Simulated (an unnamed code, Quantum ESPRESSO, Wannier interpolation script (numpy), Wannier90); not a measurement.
**2H MoSe2 monolayer: intrinsic spin Hall effect**

How well does 2H MoSe2 monolayer turn a charge current into a spin current?

Calculated with the unnamed code; PBE, plane waves, spinors with spin–orbit coupling; Wannier interpolation.

This is a report of a sequence of runs, with most program output left out.

## (1) Starting point

The cell holds 3 atoms: 1 Mo and 2 Se. Cell: a = 3.491 Å, b = 3.491 Å, c = 16.550 Å, α = 90.0°, β = 90.0°, γ = 120.0°. own sheet built from covalent radii, 13 A of vacuum; start for a relaxation. Vacuum lies along c.

 

## (2) Coarse relaxation

The built sheet is only a guess, so atoms and in-plane cell are relaxed first, cheaply: no spin–orbit coupling and a coarse mesh. The height of the cell is held.

input.yaml reads:

```yaml
crystal:
  lattice:
    - [3.49076, 0.0, 0.0]
    - [-1.74538, 3.023087, 0.0]
    - [0.0, 0.0, 16.55]
  atoms:
    - { symbol: Mo, position: [0.0, 0.0, 0.5] }
    - { symbol: Se, position: [0.33333333, 0.66666667, 0.60721453] }
    - { symbol: Se, position: [0.33333333, 0.66666667, 0.39278547] }
kpoints:
  mp_grid: { grid: [6, 6, 1] }
scf:
  occupations: { method: fermi_dirac, width: 0.05 }
  max_iter: 100
  lower_state_search: "off"
hamiltonian:
  xc: pbe
  pseudopotentials: { kind: paw, paw: { folder: soft_1 } }
relax:
  adjacent_minimum: "off"
  f_tol: 0.05
  max_steps: 40
  cell: { fix: [c, alpha, beta] }
```

Launch:

```console
> dft run input.yaml --threads 4 --pin off --max-ram 10240MiB --backend cpu --events-out ev --progress --plain --runs-dir out
```

It took 4.4 s on 4 threads of Arm Neoverse V2, shared host; peak memory 0.42 GiB.

Step by step:

| step | energy less that of the first step (eV) | largest force component (eV/Å) | pressure (GPa) | volume (Å³) |
| --- | --- | --- | --- | --- |
| 1 | 0.0000 | 1.9984 | -5.61 | 174.65 |
| 2 | -0.4108 | 0.9105 | 0.00 | 168.27 |
| 3 | -0.5307 | 0.1293 | 0.20 | 155.37 |
| 4 | -0.5370 | 0.0315 | -0.11 | 158.23 |
| 5 | -0.5371 | 0.0082 | 0.02 | 157.92 |
| 6* | -0.5363 | 0.0087 | 0.02 | 157.92 |

Relaxation steps marked * repeat the geometry before them on a plane-wave basis chosen anew for their cell, so energy and pressure can jump there.

The run keeps the 12 symmetry operations that it works with, so distortions that break them were not tested.

| cell as run | before | after | change |
| --- | --- | --- | --- |
| a (Å) | 3.491 | 3.319 | -4.9 % |
| b (Å) | 3.491 | 3.319 | -4.9 % |

The atoms that moved most (Å, along periodic axes as changes of fractional coordinates times the final cell, across vacuum about the mean position):

| atom | dx | dy | dz | length |
| --- | --- | --- | --- | --- |
| Se2 | 0.000 | 0.000 | -0.106 | 0.106 |
| Se3 | 0.000 | 0.000 | 0.106 | 0.106 |

The relaxed structure:

```cif
data_structure
_symmetry_space_group_name_H-M 'P 1'
_symmetry_Int_Tables_number 1
_cell_length_a 3.3194
_cell_length_b 3.3194
_cell_length_c 16.5500
_cell_angle_alpha 90.000
_cell_angle_beta 90.000
_cell_angle_gamma 120.000
_cell_volume 157.92
loop_
_atom_site_label
_atom_site_type_symbol
_atom_site_fract_x
_atom_site_fract_y
_atom_site_fract_z
_atom_site_occupancy
Mo1 Mo 0.00000 0.00000 0.50000 1
Se2 Se 0.33333 0.66667 0.60082 1
Se3 Se 0.33333 0.66667 0.39918 1
```

## (3) Relaxation

A finer mesh and a tighter force limit carry the relaxation on; a new start also renews the basis for the changed cell.

input.yaml, the sections that differ from step 2:

```yaml
crystal:
  lattice:
    - [3.3193762699, 0.0, 0.0]
    - [-1.6596881349, 2.8746641744, 0.0]
    - [0.0, 0.0, 16.55]
  atoms:
    - { symbol: Mo, position: [0.0, 0.0, 0.5] }
    - { symbol: Se, position: [0.3333333333, 0.6666666667, 0.6008222142] }
    - { symbol: Se, position: [0.3333333333, 0.6666666667, 0.3991777858] }
kpoints:
  mp_grid: { grid: [8, 8, 1] }
relax:
  adjacent_minimum: "off"
  f_tol: 0.01
  max_steps: 60
  cell: { fix: [c, alpha, beta] }
# scf, hamiltonian: as in step 2
```

Elapsed: 1.8 s, on 4 threads; peak memory 0.42 GiB; 6.2 s of CPU time.

Little changed from the start: no atom moved by 0.005 Å and no cell edge by 0.1 %.

## (4) Self-consistent run

Without spin–orbit coupling the spin Hall conductivity of a non-magnetic crystal vanishes, so the run uses two-component states. It also sets the energy scale for the windows of the Wannier step. A path through the zone is solved too, as a test for the model.

input.yaml reads:

```yaml
crystal:
  lattice:
    - [3.3193762699, 0.0, 0.0]
    - [-1.6596881349, 2.8746641744, 0.0]
    - [0.0, 0.0, 16.55]
  atoms:
    - { symbol: Mo, position: [0.0, 0.0, 0.5] }
    - { symbol: Se, position: [0.3333333333, 0.6666666667, 0.6008222142] }
    - { symbol: Se, position: [0.3333333333, 0.6666666667, 0.3991777858] }
kpoints:
  mp_grid: { grid: [7, 7, 1] }
  band_path:
    path:
      - [0.0, 0.0, 0.0]
      - [0.5, 0.0, 0.0]
      - [0.3333333333, 0.3333333333, 0.0]
      - [0.0, 0.0, 0.0]
    npoints: 15
scf:
  occupations: { method: fermi_dirac, width: 0.05 }
  n_extra_bands: 12
  max_iter: 120
  lower_state_search: "off"
hamiltonian:
  xc: pbe
  pseudopotentials: { kind: paw_fr, paw: { folder: soft_1 } }
magnetization:
  noncollinear: true
  spin_orbit: true
output:
  write_bands: true
  eigenvalues: true
checkpoint:
  write: ck
```

The job ended after 17 s (4 threads; peak memory 0.98 GiB; 65 s of CPU time).

Read from the output:

```yaml
fermi_energy: 1.966 eV
gap_the_smaller_of_mesh_and_path: 1.343 eV
```

The run, held to time reversal, converged; its Fermi energy lies at 1.97 eV on this program's zero.

## (5) Topological invariants

The run restarts from the converged density, follows the filled states over planes of the zone, and reads parities where the symmetry of the state allows it.

input.yaml, the sections that differ from step 4:

```yaml
kpoints:
  mp_grid: { grid: [7, 7, 1] }
checkpoint:
  read: ck
output:
  topological_invariants: true
# crystal, scf, hamiltonian, magnetization: as in step 4
```

Wall time 19 s (4 threads); peak memory 0.96 GiB; 72 s of CPU time.

Planes of the zone:

| normal | place | result |
| --- | --- | --- |
| b3 | centre | ν = 0 |

The Z₂ index is 0: no edge states are protected by time reversal.

## (6) Overlaps and projections

Hall sums need up to millions of k-points, far too many to solve directly. Wannier functions carry the Hamiltonian from a coarse mesh to any point. States in the frozen window are kept exactly on the mesh, and the wide outer window gives the s and p orbitals states to project on.

Trial orbitals: Mo 5s, Mo 4d, Se 4s and Se 4p (28 spinor functions). The windows are counted from the Fermi energy of the run before: outer to 11.2 eV above it, frozen to 3.5 eV.

input.yaml: that of step 5 with these lines changed.

```diff
@@ -25,2 +25,10 @@
 output:
-  topological_invariants: true
+  wannier:
+    kmesh: [5, 5, 1]
+    projections:
+      - { species: Mo, l: s, shell: 5 }
+      - { species: Mo, l: d, shell: 4 }
+      - { species: Se, l: s, shell: 4 }
+      - { species: Se, l: p, shell: 4 }
+    seedname: w
+    disentanglement: { window: [-13.1, 13.19], frozen_window: [-13.1, 5.45] }
```

Wall time 15 s (4 threads); peak memory 0.96 GiB.

The run warns that some states missed the solver's threshold; the test on the path below shows whether that reached the model.

The run wrote the overlaps, projections and energies for the next step.

## (7) Sums over the zone

Now the model is summed over the zone. Several meshes show the convergence; the finer ones use the symmetry of the state to skip equivalent points.

A script picks the subspace from the projections, lowers the spread by a short descent, and takes spin and orbital operators from the orthonormalised projections. Pairs of states closer than 0.02 eV are damped in the spin and orbital sums (the key broadening serves the optics alone). Meshes are rounded to multiples of the Wannier mesh, and the results are averaged over the point group, which imposes its zeros and equalities. The tops of the windows are set anew from the energies on the Wannier mesh. The cell holds 16.6 Å along the normal, vacuum included. Logs give S/cm of that cell; tables and results give the sheet's conductance, and components with a current or field along the normal have no meaning.

berry.in reads:

```
seed = w
model = projections
fermi_energy = 1.98015
temperature = 300
threads = 4
meshes = 55 55 1  120 120 1  180 180 1
reduce_mesh = true
outer_window = -13.1 13.18
frozen_window = -13.1 5.65
subspace_iterations = 15
spread_steps = 150
start = atomic
broadening = 0.1
plane = -0.5 -0.5 -0.0  1 0 0  0 1 0
plane_points = 61
bands_file = bands.tsv
path = 0 0 0  0.5 0 0  0.33333333 0.33333333 0  0 0 0
check_window = 2.17
```

Launch:

```console
> python berry.py berry.in
```

The job ended after 7.8 s (4 threads; peak memory 0.15 GiB; 15 s of CPU time).

The model misses the run's bands near the Fermi energy by more than 50 meV r.m.s. or 400 meV, so its sums are not taken as properties.

Read from the output:

```yaml
least_singular_value_of_the_projections: 0.1242
miss_along_the_path_near_the_fermi_energy_r_m_s: 0.06497 eV
miss_along_the_path_near_the_fermi_energy_largest: 0.5153 eV
```

## (8) Outcome

```json
{"Hall conductivities": "none obtained"}
```

In words: No Hall value is taken from this chain: the model missed its limits, as told above.

[Logs and program files are shortened in this print: banners, set-up blocks, solver, clock and traceback lines can be left out without a mark of their own.]

[Logs are printed without paths, hosts, clocks, repeated set-up lines and the standing remarks that a program may print on its own settings, such as how far it seeks lower states.]

[Hosts, paths, dates, database ids (printed as entryN), source tags and the programs' standing remarks are cut or masked in the printed files.]

[Where a cell is said to come from a database of computed structures, the database is the Materials Project.]

[Lattice constants of own cells that a recipe calls measured were typed without a cited source.]

[This study's Quantum ESPRESSO runs used version 7.5.]
